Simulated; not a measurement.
# Simulated STM of Pt(100)-(3x1) missing row, part 3 of 3

Aim: Tersoff-Hamann images and vacuum spectra of Pt(100)-(3x1) missing row.

Plane-wave DFT, PBE-D3(BJ), built-in PAW (the session's first sound run).

So far. Step 2 (Relaxation): The work function of the upper face is 5.44 eV. Step 3 (Images and spectra): Over the biases and setpoints the corrugation runs from 0.82 to 1.1 Å.

### Step 4. Varying the input

Level of this step: plane-wave DFT, PBE-D3(BJ), built-in PAW; Tersoff-Hamann images.

A run with a changed input: it repeats the earlier run that gave the images with kpoints.mp_grid.grid from [8, 22, 1] to [2, 6, 1]; its output block differs too.

input.yaml reads:

```yaml
crystal:
  lattice:
    - [8.3155757468, 0.0, 0.0]
    - [0.0, 2.7718585823, 0.0]
    - [0.0, 0.0, 22.88]
  atoms:
    - { symbol: Pt, position: [0.1666666667, 0.5, 0.3715034965] }
    - { symbol: Pt, position: [0.5000000017, 0.5, 0.3715034965] }
    - { symbol: Pt, position: [0.8333333317, 0.5, 0.3715034965] }
    - { symbol: Pt, position: [1.7e-09, 0.0, 0.4571678322] }
    - { symbol: Pt, position: [0.3333333317, 0.0, 0.4571678322] }
    - { symbol: Pt, position: [0.6666666667, 0.0, 0.4571678322] }
    - { symbol: Pt, position: [0.1666666667, 0.5, 0.5388586919] }
    - { symbol: Pt, position: [0.5103709673, 0.5, 0.5468100141] }
    - { symbol: Pt, position: [0.8229623661, 0.5, 0.5468100141] }
    - { symbol: Pt, position: [0.0045044201, 0.0, 0.6226763115] }
    - { symbol: Pt, position: [0.3288289133, 0.0, 0.6226763115] }
kpoints:
  mp_grid: { grid: [2, 6, 1] }
hamiltonian:
  xc: pbe
  dispersion: d3bj
scf:
  occupations: { method: fermi_dirac, width: 0.05 }
  convergence: { dr2_threshold: 1.0e-09 }
  n_extra_bands: 23
efield:
  axis: 3
  dipole_correction: true
  ramp_position: 0.97
  ramp_width: 0.06
output:
  band_densities: [{ e_range: [-0.7, 0] }, { e_range: [0, 0.7] }]
  write_potential: true
  write_density: true
  volumetric_format: npy
```

Run with:

```sh
> dft run input.yaml --threads 4 --pin off --max-ram 6144MiB --backend cpu --events-out ev --progress --plain --runs-dir out
```

Numbers of over 12 decimals in the logs are rounded to 6 here.

Log:

```text
[...]
Crystal: 11 atoms, lattice volume = 527.375 Å³
Basis set: ecut = 420 eV, 10335 PW (Γ)
Bands: 122, of which v1, the nominal top of the filled ones, is band 99 counted from 1 (98 counted from 0)
Symmetry: 4 space group operations
[...]
k-points: 8 of 12
[...]
SCF iter   1: F=—  HF=-137753.849463 eV  |F-HF|=—  |Δ(HF+E_count)|=         —  Δρ=1.07e-2  dr2=4.18e0  ethr=1.77e-3  p=0.003 e·Å  D=9.13e-4 V/Å  ΔV_dip=-0.02 eV  dr2_dipole=1.23e0  V_vac-E_F(+/−)=5.19/5.21 eV  ⟨swp⟩=8.1  Hψ=4208  notcnv=0  defer=45
[...]
SCF iter  15: F=-137753.743558 eV  HF=-137753.743558 eV  |F-HF|=0.00e0  |Δ(HF+E_count)|=   2.12e-9  Δρ=1.21e-7  dr2=1.73e-10  ethr=1.00e-12  p=0.026 e·Å  D=8.86e-3 V/Å  ΔV_dip=-0.20 eV  dr2_dipole=5.35e-12  V_vac-E_F(+/−)=5.51/5.72 eV  ⟨swp⟩=15.9  Hψ=3520  notcnv=0
SCF 1 converged in 15 iterations: F = -137753.743558 eV  dr2 = 1.73e-10
[...]
SCF converged after 15 iterations
Free energy (F): -137753.743558 eV
[...]
Internal energy: -137753.590264 eV  (E = F + TS)
E sigma→0 (E₀):  -137753.666911 eV
Entropy (-TS):   -0.153293 eV (-13.936 meV/atom)
Fermi energy:    3.459962 eV
Dipole field:    D = 0.008856 V/Å  (p = 0.025809 e·Å, saw-weighted, corrected)
Work function:   Φ+ = 5.5145 eV   Φ− = 5.7172 eV
[...]
--- Band table (eV; the first three rows and the last of 8) ---
  k-point 0: bands = [... 95 lower, 2.9122, 3.0061, 3.1748, 3.2785, 3.4321, 3.5133, 3.5279, 3.6170, ... 19 higher]
  k-point 1: bands = [... 95 lower, 2.8465, 2.8982, 3.0045, 3.2915, 3.3130, 3.3534, 3.3887, 3.6263, ... 19 higher]
  k-point 2: bands = [... 95 lower, 3.0099, 3.1037, 3.2873, 3.2911, 3.4758, 3.5367, 3.5405, 3.7968, ... 19 higher]
  k-point 7: bands = [... 95 lower, 3.7880, 4.0353, 4.1018, 4.6216, 5.6816, 5.8147, 5.8221, 5.9806, ... 19 higher]
--- Band densities, each state counted as filled ---
  window                                       electrons  max residual (eV)  cut levels
  e_range: [-0.7, 0]                           12.333333             3.3e-6           0
  e_range: [0, 0.7]                             8.666667             2.6e-4           0
```

It took 9.8 s on 4 threads of AMD EPYC 9R14 (Zen 4), shared host; peak memory 1.7 GiB; 37 s of CPU time.

| quantity | this run | earlier run | difference |
| --- | --- | --- | --- |
| work function, upper face (eV) | 5.515 | 5.438 | 0.076 |
| work function, lower face (eV) | 5.717 | 5.676 | 0.041 |
| dipole along the normal (e·Å) | 0.02581 | 0.03029 | -0.0045 |
| decay constant at -0.7 V (Å⁻¹) | 1.292 | 1.311 | -0.019 |
| corrugation at -0.7 V, setpoint from 3.5 Å (Å) | 0.9520 | 0.9931 | -0.041 |
| decay constant at +0.7 V (Å⁻¹) | 1.183 | 1.219 | -0.036 |
| corrugation at +0.7 V, setpoint from 3.5 Å (Å) | 1.016 | 0.9297 | 0.086 |

What moves beyond 0.01 in its unit (for the dipole 0.5 % and 5e-5 e·Å, for corrugations under 0.1 Å a tenth of their size): dipole along the normal (-0.00448 e·Å), corrugation at +0.7 V, setpoint from 3.5 Å (+0.0858 Å), work function, upper face (+0.0761 eV), corrugation at -0.7 V, setpoint from 3.5 Å (-0.0411 Å) and work function, lower face (+0.0409 eV), among others.

The change shows in the results, which are not taken further.

### Step 5. Varying the input

Another changed input: it repeats the earlier run that gave the images with scf.mixing.algorithm to broyden, scf.mixing.beta to 0.5 and scf.mixing.ndim to 2; its output block differs too.

Changes to input.yaml since step 4:

```diff
@@ -18,3 +18,3 @@
 kpoints:
-  mp_grid: { grid: [2, 6, 1] }
+  mp_grid: { grid: [8, 22, 1] }
 hamiltonian:
@@ -26,2 +26,3 @@
   n_extra_bands: 23
+  mixing: { algorithm: broyden, beta: 0.5, ndim: 2 }
 efield:
```

Log:

```text
[...]
Crystal: 11 atoms, lattice volume = 527.375 Å³
Basis set: ecut = 420 eV, 10335 PW (Γ)
Bands: 122, of which v1, the nominal top of the filled ones, is band 99 counted from 1 (98 counted from 0)
Symmetry: 4 space group operations
[...]
k-points: 60 of 176
[...]
SCF iter   1: F=—  HF=-137753.596054 eV  |F-HF|=—  |Δ(HF+E_count)|=         —  Δρ=8.74e-3  dr2=2.94e0  ethr=1.77e-3  p=0.003 e·Å  D=9.13e-4 V/Å  ΔV_dip=-0.02 eV  dr2_dipole=8.33e-1  V_vac-E_F(+/−)=5.16/5.19 eV  ⟨swp⟩=8.1  Hψ=31265  notcnv=0  defer=376
[...]
SCF iter  15: F=-137753.517602 eV  HF=-137753.517602 eV  |F-HF|=1.57e-9  |Δ(HF+E_count)|=   1.08e-9  Δρ=2.88e-7  dr2=3.00e-10  ethr=1.00e-12  p=0.030 e·Å  D=1.04e-2 V/Å  ΔV_dip=-0.24 eV  dr2_dipole=5.25e-12  V_vac-E_F(+/−)=5.44/5.68 eV  ⟨swp⟩=15.3  Hψ=26049  notcnv=0
SCF 1 converged in 15 iterations: F = -137753.517602 eV  dr2 = 3.00e-10
[...]
SCF converged after 15 iterations
Stability not checked: this state was not tested for a lower state beside it, because the mixer in use, unlike msr1, does not test its closes by its own steps (another_mixer; see scf.mixing.algorithm and scf.lower_state_search)
Free energy (F): -137753.517602 eV
[...]
Internal energy: -137753.355489 eV  (E = F + TS)
E sigma→0 (E₀):  -137753.436546 eV
Entropy (-TS):   -0.162113 eV (-14.738 meV/atom)
Fermi energy:    3.511908 eV
Dipole field:    D = 0.010390 V/Å  (p = 0.030280 e·Å, saw-weighted, corrected)
Work function:   Φ+ = 5.4385 eV   Φ− = 5.6762 eV
[...]
--- Band table (eV; the first three rows and the last of 60) ---
  k-point 0: bands = [... 95 lower, 2.9333, 3.0457, 3.1915, 3.3106, 3.4559, 3.5426, 3.5591, 3.6499, ... 19 higher]
  k-point 1: bands = [... 95 lower, 2.9710, 3.0608, 3.1350, 3.3212, 3.3473, 3.4853, 3.4995, 3.6121, ... 19 higher]
  k-point 2: bands = [... 95 lower, 3.0108, 3.0455, 3.0468, 3.3048, 3.3543, 3.4280, 3.4441, 3.4999, ... 19 higher]
  k-point 59: bands = [... 95 lower, 3.8317, 4.0420, 4.1236, 4.6045, 5.7152, 5.8288, 5.8470, 5.9882, ... 19 higher]
--- Band densities, each state counted as filled ---
  window                                       electrons  max residual (eV)  cut levels
  e_range: [-0.7, 0]                           13.590909             4.0e-6           0
  e_range: [0, 0.7]                             8.238636             2.9e-4           0
```

Wall time 80 s (4 threads); peak memory 4.2 GiB; 5.2 min of CPU time.

This step gave:

- dipole along the normal: 0.03028 e·Å
- step between the vacuum levels: -0.2377 eV

Tip height over the top atom over a1 and a2. Constant current at the density 4.167e-05 e/Å^3, sample bias -0.7 V.

Ten even steps from '_' (2.70 Å) to '@' (3.69 Å):
```
@@@@@@@@@@@@@@@@@@@@@@@@@@%%##**++==::..__..::==++**##%%@@@@
@@@@@@@@@@@@@@@@@@@@@@@@@@%%##**++==::..__..::==++**##%%@@@@
@@@@@@@@@@@@@@@@@@@@@@@@@@%%##**++==::..__..::==++**##%%@@@@
@@@@@@@@@@@@@@@@@@@@@@@@@@%%##**++--::..__..::--++**##%%@@@@
@@@@@@@@@@@@@@@@@@@@@@@@%%%%##**++--::..__..::--++**##%%%%@@
@@@@@@@@@@@@@@@@@@@@@@@@%%%%##**++--::______::--++**##%%%%@@
@@@@@@@@@@@@@@@@@@@@@@@@%%%%##**++--::______::--++**##%%%%@@
@@@@@@@@@@%%@@@@@@@@@@@@%%%%##**==--..______..--==**##%%%%@@
@@@@@@@@%%%%%%@@@@@@@@@@%%%%##**==--..______..--==**##%%%%@@
@@@@@@@@%%%%%%@@@@@@@@@@%%%%##**==--..______..--==**##%%%%@@
@@@@@@@@%%%%%%@@@@@@@@@@%%%%##**==--..______..--==**##%%%%@@
@@@@@@@@@@%%@@@@@@@@@@@@%%%%##**==--..______..--==**##%%%%@@
@@@@@@@@@@@@@@@@@@@@@@@@%%%%##**++--::______::--++**##%%%%@@
@@@@@@@@@@@@@@@@@@@@@@@@%%%%##**++--::______::--++**##%%%%@@
@@@@@@@@@@@@@@@@@@@@@@@@%%%%##**++--::..__..::--++**##%%%%@@
@@@@@@@@@@@@@@@@@@@@@@@@@@%%##**++--::..__..::--++**##%%@@@@
@@@@@@@@@@@@@@@@@@@@@@@@@@%%##**++==::..__..::==++**##%%@@@@
@@@@@@@@@@@@@@@@@@@@@@@@@@%%##**++==::..__..::==++**##%%@@@@
@@@@@@@@@@@@@@@@@@@@@@@@@@%%##**++==::..__..::==++**##%%@@@@
@@@@@@@@@@@@@@@@@@@@@@@@@@%%##**++==::..__..::==++**##%%@@@@
```
Columns: a1 from 0 to 0.967; rows upwards: a2 from 0 to 0.95.

Tip height over the top atom over a1 and a2. Constant current at the density 4.551e-05 e/Å^3, sample bias +0.7 V.

Values in Å, 12 rows by 16 columns, each cell a mean:
```
3.67 3.66 3.63 3.64 3.66 3.67 3.63 3.53 3.35 3.09 2.86 2.88 3.13 3.38 3.55 3.64
3.66 3.65 3.63 3.63 3.65 3.66 3.63 3.53 3.34 3.09 2.85 2.87 3.13 3.37 3.54 3.63
3.66 3.64 3.62 3.62 3.64 3.65 3.62 3.52 3.33 3.07 2.83 2.86 3.11 3.36 3.53 3.63
3.65 3.63 3.61 3.61 3.63 3.64 3.61 3.51 3.32 3.06 2.82 2.84 3.10 3.35 3.52 3.62
3.64 3.62 3.60 3.60 3.63 3.64 3.60 3.50 3.31 3.05 2.81 2.83 3.09 3.34 3.51 3.61
3.63 3.62 3.60 3.60 3.62 3.63 3.60 3.49 3.30 3.04 2.80 2.83 3.08 3.33 3.51 3.60
3.64 3.62 3.60 3.60 3.63 3.63 3.60 3.49 3.30 3.04 2.80 2.83 3.08 3.33 3.51 3.61
3.64 3.63 3.61 3.61 3.63 3.64 3.60 3.50 3.31 3.05 2.81 2.84 3.09 3.34 3.52 3.61
3.65 3.64 3.61 3.62 3.64 3.65 3.61 3.51 3.33 3.07 2.83 2.85 3.11 3.35 3.53 3.62
3.66 3.65 3.62 3.63 3.65 3.66 3.62 3.52 3.34 3.08 2.84 2.87 3.12 3.37 3.54 3.63
3.67 3.65 3.63 3.63 3.66 3.67 3.63 3.53 3.35 3.09 2.85 2.88 3.13 3.38 3.55 3.64
3.67 3.66 3.63 3.64 3.66 3.67 3.63 3.54 3.35 3.10 2.86 2.88 3.14 3.38 3.55 3.64
```
Columns: a1 from 0 to 0.967; rows upwards: a2 from 0 to 0.95.

```
                                      quantity  this run  earlier run  difference
                work function, upper face (eV)     5.438        5.438      4.1e-5
                work function, lower face (eV)     5.676        5.676     -5.6e-5
                 dipole along the normal (e·Å)   0.03028      0.03029     -1.2e-5
                decay constant at -0.7 V (Å⁻¹)     1.311        1.311     -6.0e-6
corrugation at -0.7 V, setpoint from 3.5 Å (Å)    0.9931       0.9931     -8.7e-8
                decay constant at +0.7 V (Å⁻¹)     1.219        1.219     -1.2e-5
corrugation at +0.7 V, setpoint from 3.5 Å (Å)    0.9297       0.9297     -9.0e-7
```

Nothing in the table moves by 0.01 in its unit (for the dipole 0.5 % and 5e-5 e·Å). The run took 15 SCF cycles against 14.

### Step 6. Outcome

* work function: 5.44 eV
* filled states, sample bias -0.2 V, setpoint the mean density at 3.5 Å: corrugation 1.1 Å, highest over Pt
* filled states, sample bias -0.7 V, setpoint the mean density at 3.5 Å: corrugation 0.99 Å, highest over Pt
* filled states, sample bias -1.5 V, setpoint the mean density at 3.5 Å: corrugation 1.1 Å, highest over Pt
* empty states, sample bias +0.2 V, setpoint the mean density at 3.5 Å: corrugation 0.82 Å, highest over Pt
* empty states, sample bias +0.7 V, setpoint the mean density at 3.5 Å: corrugation 0.93 Å, highest over Pt
* empty states, sample bias +1.5 V, setpoint the mean density at 3.5 Å: corrugation 0.93 Å, highest over Pt

The bright spots lie over Pt in the filled states and over Pt in the empty states, with corrugations from 0.82 to 1.1 Å. Between 3 and 5 Å the density falls as exp(−2κz) with κ from 1.15 to 1.35 Å⁻¹, so the current drops by a factor of 10.0 to 15 per ångström. The Tersoff-Hamann model takes an s-wave tip and leaves out forces between tip and sample. The in-plane cell was held at the value typed in, not relaxed. Spin-orbit coupling is left out, which matters for the bands of elements this heavy.

[Logs are printed without paths, hosts, clocks, repeated set-up lines and the standing remarks that a program may print on its own settings, such as how far it seeks lower states.]

[Hosts, paths, dates, database ids (printed as entryN), source tags and the programs' standing remarks are cut or masked in the printed files.]
